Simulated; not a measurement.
# GaN (honeycomb monolayer): band gap by G0W0 on PBEsol, part 2 of 2

Wanted: the fundamental gap of GaN (honeycomb monolayer) with a many-body correction, and what it costs.

PBEsol, then G0W0 on it, plane waves, PAW. Known limits of the many-body steps: not at the basis limit; coarse mesh for a sheet; no spin-orbit coupling.

So far. Step 2 (The PBEsol band structure): The gap is indirect, with the least direct gap 0.24 eV higher.

**3. G0W0 on the 6×6×1 mesh**

G0W0 replaces the xc potential by the self-energy, built once from these orbitals. Only a window of levels is corrected, while the sums run over the empty bands that the input names. This step takes PAW set soft_1 files.

This step: G0W0 on PBEsol, plane waves, PAW; PAW set soft_1.

File input.yaml:

```yaml
crystal:
  lattice:
    - [3.1787519589, 0.0, 0.0]
    - [-1.5893759795, 2.7528799488, 0.0]
    - [0.0, 0.0, 23.2]
  atoms:
    - { symbol: Ga, position: [0.3333333333, 0.6666666667, 0.5] }
    - { symbol: "N", position: [0.6666666667, 0.3333333333, 0.5] }
  periodic: [true, true, false]
kpoints:
  mp_grid: { grid: [6, 6, 1] }
hamiltonian:
  xc: pbesol
  pseudopotentials: { kind: paw, paw: { folder: soft_1 }, xc_functional: pbe }
scf:
  occupations: { method: fixed }
  convergence: { dr2_threshold: 1.0e-10 }
gw:
  n_empty_bands: 299
  ecut_chi: 75.0
  qp_bands: [v2, c2]
  qp_kpoints: band_edges
  screening: { model: contour_deformation }
```

Started as:

```sh
dft run input.yaml --threads 8 --pin off --max-ram 17510MiB --backend cpu --events-out ev --progress --plain --runs-dir out
```

Numbers of over 12 decimals in the logs are rounded to 6 here.

Output:

```text
[...]
Crystal: 2 atoms, lattice volume = 203.017 Å³
Basis set: ecut = 420 eV, 3989 PW (Γ)
Bands: 13, of which v1, the nominal top of the filled ones, is band 9 counted from 1 (8 counted from 0)
Symmetry: 12 space group operations
[...]
k-points: 7 of 36 (time reversal used)
[...]
SCF iter   1: F=—  HF=-4124.590954 eV  |F-HF|=—  |Δ(HF+E_count)|=         —  Δρ=5.95e-2  dr2=9.38e0  ethr=3.10e-3  ⟨swp⟩=6.0  Hψ=536  notcnv=0  defer=14
[...]
SCF iter  10: F=-4121.957647 eV  HF=-4121.957647 eV  |F-HF|=2.91e-11  |Δ(HF+E_count)|=   1.41e-9  Δρ=1.69e-7  dr2=3.21e-11  ethr=1.00e-12  ⟨swp⟩=8.9  Hψ=640  notcnv=0
SCF 1 converged in 10 iterations: F = -4121.957647 eV  dr2 = 3.21e-11
[...]
NSCF: frozen V_eff on 7 k-points
G₀W₀ screening: q 1/7
[... further progress lines ...]
SCF converged after 10 iterations
Free energy (F): -4121.957647 eV
[...]
Internal energy: -4121.957647 eV  (E = F + TS)
E sigma→0 (E₀):  -4121.957647 eV
Fermi energy:    -5.385036 eV
[...]
--- Band table (eV; the first three rows and the last of 7) ---
  k-point 0: bands = [... 5 lower, -17.7820, -8.0776, -5.6200, -5.6200, -3.0337, -0.4586 (-0.4633°), -0.0697, 0.6370]
  k-point 1: bands = [... 5 lower, -17.6341, -7.6330, -7.5033, -6.1562, -1.8113, -0.1128 (-0.1144°), 0.5828, 1.0664]
  k-point 2: bands = [... 5 lower, -17.1105, -10.2004, -7.0843, -6.5206, -0.4265, -0.0044, 1.9031, 2.3285]
  k-point 6: bands = [... 5 lower, -16.1935, -11.0144, -9.7909, -5.3850, -0.2609, 2.2372, 3.5386, 4.0736]
  ° read free of the cell's end (the report's vacuum.weakly_bound_levels)
--- G₀W₀: contour deformation, 6 samples at zero and on the imaginary axis and 2 off it, 36 q-points, 299 empty bands' worth ---
  eigenvalues of the whole cell's RPA ε∞ on this k-mesh (on a slab, of 1 + 4πα/V) = 1.1002, 1.7944, 1.7944; static W/v taken at q = 0 is 0.714762
  bands read: the sum over 308 bands ends inside a degenerate multiplet in 1 slot, whose members it reads at an even weight; the widest, k=0: bands 308 to 309 (counted from 1) at 1/2 each
  gw.qp_kpoints: band_edges: 7 of 7 stored k-points solved, in 1 pass; an edge of the gap read off the rows below is read off those points alone
  `?` marks the rows in doubt; gw_qp.tsv's column doubts and the gw_qp event give each row's grounds
    ik  band        ε_KS         Σx   Σc(E_QP)       V_xc       Z   E_QP_lin       E_QP  E_QP is
     0     8     -5.6200   -24.7838     2.9362   -20.8781  0.7572    -6.6143    -6.5895  root
     0     9     -5.6200   -24.7838     2.9362   -20.8781  0.7572    -6.6143    -6.5895  root
     0    10     -3.0337    -8.5446    -2.8438   -12.4786  0.8072    -1.9146    -1.9435  root
     0    11     -0.4586    -2.1456    -1.3712    -3.9977  0.8749     0.0266     0.0224  root
     1     8     -7.5033   -23.5923     3.1317   -19.3905  0.7425    -8.6118    -8.5733  root
     1     9     -6.1562   -24.0448     3.0229   -20.0333  0.7535    -7.1721    -7.1448  root
     1    10     -1.8113    -7.9269    -2.7071   -11.6783  0.8049    -0.7388    -0.7669  root
     1    11     -0.1128    -3.1866    -1.7605    -5.6126  0.8492     0.5611     0.5527  root
     2     8     -7.0843   -22.8289     3.2021   -18.6270  0.7452    -8.1146    -8.0841  root
     2     9     -6.5206   -19.1927     3.0935   -14.9858  0.7341    -7.6772    -7.6340  root
     2    10     -0.4265    -7.7761    -3.2836   -12.2370  0.7953     0.7925     0.7509  root
     2    11     -0.0044    -6.0046    -3.0012   -10.0651  0.7935     1.0873     1.0550  root
     3     8     -7.5000   -22.2551     3.2809   -17.9802  0.7412    -8.5247    -8.4939  root
     3     9     -5.7414   -20.5409     3.0654   -16.4564  0.7378    -6.7924    -6.7605  root
     3    10     -0.5847    -5.3876    -3.2461    -9.6236  0.8024     0.4324     0.4051  root
     3    11      0.0079    -9.2371    -3.7019   -14.2705  0.7897     1.3960     1.3395  root
     4     8     -7.3399   -22.5149     3.1821   -18.3060  0.7433    -8.4011    -8.3667  root
     4     9     -6.8447   -18.7927     3.1476   -14.5032  0.7310    -8.0353    -7.9867  root
     4    10     -0.4638    -6.7552    -2.9077   -10.7048  0.8009     0.6094     0.5781  root
     4    11      0.1431    -5.5195    -2.7254    -9.2529  0.8007     1.1792     1.1510  root
     5     8     -8.4702   -21.4350     3.4152   -16.9813  0.7296    -9.5489    -9.5088  root
     5     9     -5.7938   -20.3422     3.0371   -16.2759  0.7382    -6.8558    -6.8230  root
     5    10     -0.2785    -5.7330    -3.3039   -10.0842  0.7946     0.8002     0.7687  root
     5    11      1.0178    -8.4638    -3.7140   -13.4760  0.7723     2.3785     2.3158  root
     6     8     -9.7909   -20.2172     3.7763   -15.3927  0.7035   -10.8893   -10.8391  root
     6     9     -5.3850   -21.1702     3.0440   -17.1578  0.7388    -6.3808    -6.3534  root
     6    10     -0.2609    -5.3374    -3.5377    -9.9259  0.7941     0.8222     0.7899  root
     6    11      2.2372    -9.4475    -4.4126   -15.3048  0.7358     3.7943     3.6818  root ?
```

Run time: 35 s. Hardware: 8 threads of Arm Neoverse V1, shared host; peak memory 2.9 GiB; 4.3 min of CPU time.

This step gave:

```
bands summed                                 : 308
plane waves in the screening matrix          : 297
q-points in the mesh                         : 36
G0W0 gap on the mesh                         : 4.410 eV
k of the valence top                         : 0.3333, 0.3333, 0
k of the conduction bottom                   : 0, 0, 0
starting gap on the mesh                     : 2.351 eV
Z at the valence top                         : 0.7388
Z at the conduction bottom                   : 0.8072
least direct G0W0 gap on the computed points : 4.646 eV
```

The gap on the mesh goes from 2.35 eV to 4.41 eV, a correction of +2.06 eV. Between the two edge states, bare exchange in place of the xc potential would open the gap by 7.95 eV, and correlation takes back 5.89 eV.

Limits: finite bands, cutoff and mesh; coarse mesh for a sheet; no spin-orbit coupling. v1 is the top filled band, c1 the lowest empty one. Levels before and after the correction, in eV, zero at the valence-band top of each column:

```csv
,conduction bottom,valence top
Kohn-Sham,2.35,0.00
G0W0,4.41,0.00
```

```csv
,level,occupation,energy (eV)
Kohn-Sham,Γ v2-v1,2,-0.235
Kohn-Sham,Γ c1,0,2.351
Kohn-Sham,Γ c2,0,4.926
Kohn-Sham,(0.333 0.333 0) v2,2,-4.406
Kohn-Sham,(0.333 0.333 0) v1,2,0.000
Kohn-Sham,(0.333 0.333 0) c1,0,5.124
Kohn-Sham,(0.333 0.333 0) c2,0,7.622
G0W0,Γ v2-v1,2,-0.236
G0W0,Γ c1,0,4.410
G0W0,Γ c2,0,6.376
G0W0,(0.333 0.333 0) v2,2,-4.486
G0W0,(0.333 0.333 0) v1,2,0.000
G0W0,(0.333 0.333 0) c1,0,7.143
G0W0,(0.333 0.333 0) c2,0,10.035
```

The parts of the quasiparticle energy at the two band edges (eV; QP = start + Σx + Σc − Vxc):

| run | edge | start | Σx | Σc | Vxc | Z | QP |
| --- | --- | --- | --- | --- | --- | --- | --- |
| G0W0 | valence top | -5.38 | -21.17 | 3.04 | -17.16 | 0.74 | -6.35 |
| G0W0 | conduction bottom | -3.03 | -8.54 | -2.84 | -12.48 | 0.81 | -1.94 |

**4. What spin-orbit coupling does to the gap**

Spin-orbit coupling can split or shift the edges; a non-collinear run measures by how much.

This step: DFT, PBEsol with spin-orbit coupling, plane waves, PAW; PAW set soft_1.

File input.yaml:

```yaml
crystal:
  lattice:
    - [3.1787519589, 0.0, 0.0]
    - [-1.5893759795, 2.7528799488, 0.0]
    - [0.0, 0.0, 23.2]
  atoms:
    - { symbol: Ga, position: [0.3333333333, 0.6666666667, 0.5] }
    - { symbol: "N", position: [0.6666666667, 0.3333333333, 0.5] }
  periodic: [true, true, false]
kpoints:
  mp_grid: { grid: [9, 9, 1] }
  band_path:
    path: [[0.0, 0.0, 0.0], [0.5, 0.0, 0.0], [0.3333333333, 0.3333333333, 0.0]]
    npoints: 1
hamiltonian:
  xc: pbesol
  pseudopotentials: { kind: paw_fr, paw: { folder: soft_1 }, xc_functional: pbe }
scf:
  occupations: { method: fixed }
  n_extra_bands: 8
magnetization:
  noncollinear: true
  spin_orbit: true
output:
  eigenvalues: true
```

Output:

```text
[...]
non-collinear run that drives no moment, with spin-orbit: no starting moment large enough to seed its density (crystal.atoms[].spin), no starting occupations that ask for one, no magnetisation constraint and no magnetic field, so the semilocal B_xc is pinned to zero
Crystal: 2 atoms, lattice volume = 203.017 Å³
Basis set: ecut = 420 eV, 3989 PW (Γ)
Bands: 26, of which v1, the nominal top of the filled ones, is band 18 counted from 1 (17 counted from 0)
Symmetry: 12 space group operations + 12 with time reversal
[...]
k-points: 12 of 81 (time reversal used)
Projection manifold: j_resolved (fully-relativistic pseudo-atomic orbitals)
[...]
SCF iter   1: F=—  HF=-4124.665027 eV  |F-HF|=—  |Δ(HF+E_count)|=         —  Δρ=5.95e-2  dr2=9.38e0  dr2_m=0.00e0 (ungated)  ethr=3.10e-3  |M|=0.00e0 ∫|m|=0.00e0 μB  |m|>n=0.0e0 m-floor=0.0e0 τ_xc=0.0e0  β_m=0.30  ⟨swp⟩=6.1  Hψ=1601  notcnv=0  defer=48
[...]
SCF iter   8: F=-4122.037790 eV  HF=-4122.037790 eV  |F-HF|=4.75e-8  |Δ(HF+E_count)|=   5.67e-7  Δρ=4.27e-6  dr2=4.49e-8  dr2_m=0.00e0 (ungated)  ethr=5.56e-10  |M|=0.00e0 ∫|m|=0.00e0 μB  |m|>n=0.0e0 m-floor=0.0e0 τ_xc=0.0e0  ⟨swp⟩=25.8  Hψ=3096  notcnv=0
SCF 1 converged in 8 iterations: F = -4122.037790 eV  dr2 = 4.49e-8
[...]
SCF converged after 8 iterations
Magnetization: |M| = 0.0000 μB,  M = (+0.0000, +0.0000, +0.0000) μB
Absolute magnetization: 0.0000 μB (∫|m|)
  site 0: m = (+0.0000, +0.0000, +0.0000) μB, |m| = 0.0000 μB  (R = 0.76 Å)
  site 1: m = (+0.0000, +0.0000, +0.0000) μB, |m| = 0.0000 μB  (R = 0.76 Å)
Free energy (F): -4122.037790 eV
[...]
Internal energy: -4122.037790 eV  (E = F + TS)
E sigma→0 (E₀):  -4122.037790 eV
Fermi energy:    -5.385930 eV
[...]
--- Band table (eV; the first three rows and the last of 12) ---
  k-point 0: bands = [... 14 lower, -5.6319, -5.6319, -5.6210, -5.6210, -3.0365, -3.0365, -0.4600 (-0.4648°), -0.4600 (-0.4648°), ... 4 higher]
  k-point 1: bands = [... 14 lower, -6.6350, -6.6350, -5.8849, -5.8849, -2.3399, -2.3399, -0.2923 (-0.2954°), -0.2923 (-0.2954°), ... 4 higher]
  k-point 2: bands = [... 14 lower, -7.3147, -7.3147, -6.4828, -6.4828, -1.3024, -1.3024, 0.0540 (0.0536°), 0.0540 (0.0536°), ... 4 higher]
  k-point 11: bands = [... 14 lower, -9.8298, -9.7641, -5.3936, -5.3859, -0.2651, -0.2639, 2.2290, 2.2374, ... 4 higher]
  ° read free of the cell's end (the report's vacuum.weakly_bound_levels)
```

Run time: 4 s. Hardware: 8 threads; peak memory 1.1 GiB.

This step gave:

```yaml
gap: 2.349 eV
valence_top_at: K
conduction_bottom_at: Γ
least_direct_gap: 2.585 eV
cell_height: 23.2 Å
thickness_between_outer_atoms: 0 Å
ionisation_potential_top_face: 5.386 eV
electron_affinity_top_face: 3.036 eV
```

The gap is that of PBEsol.

With spin-orbit coupling the PBEsol gap goes from 2.353 eV to 2.349 eV, a change of −0.004 eV, read at the same corners and edge points and on the mesh. Added to the G0W0 gap, 4.410 eV, it gives 4.406 eV.

**5. Summary of results**

| Quantity | Value |
| --- | --- |
| PBEsol gap | 2.35 eV, indirect |
| G0W0 gap on the mesh | 4.41 eV, from k = (0.333, 0.333, 0.000) to k = Γ |
| with the spin-orbit change | 4.41 eV |
| GW settings | 6×6×1 mesh, 299 empty bands, screening to 75 eV, PAW set soft_1 files |
| known limits | not at the basis limit; coarse mesh for a sheet |

The correction moves the gap on the mesh from 2.35 eV to 4.41 eV (+2.06 eV): the valence edge shifts by −0.97 eV and the conduction edge by +1.09 eV on the run's own scale; in a sheet such absolute shifts are far from their band limit. Z is 0.74 and 0.81 at the edges, as usual for well-defined quasiparticles. The GW step took 35 s, about 23 times the 1.5 s of the PBEsol step. The run is at finite bands, cutoff and mesh; with a second rung (130 bands and 41 eV gave 4.27 eV, 308 bands and 75 eV 4.41 eV), a line in one over the bands estimates the limit at 4.51 eV on this mesh. The mesh in the plane is coarse for a sheet; gap and any exciton binding can still move on denser ones.

[Paths, hosts, dates, memory and timing lines, banners, echoed tables and standing remarks are left out of the program output.]

[Logs are printed without paths, hosts, clocks, repeated set-up lines and the standing remarks that a program may print on its own settings, such as how far it seeks lower states.]

[Runs of the session that timed out or met a known fault of the program may be left out.]

[Cells called generated may have been cut or substituted from an entry of the Crystallography Open Database or the Materials Project.]

[Hosts, paths, dates, database ids (printed as entryN), source tags and the programs' standing remarks are cut or masked in the printed files.]
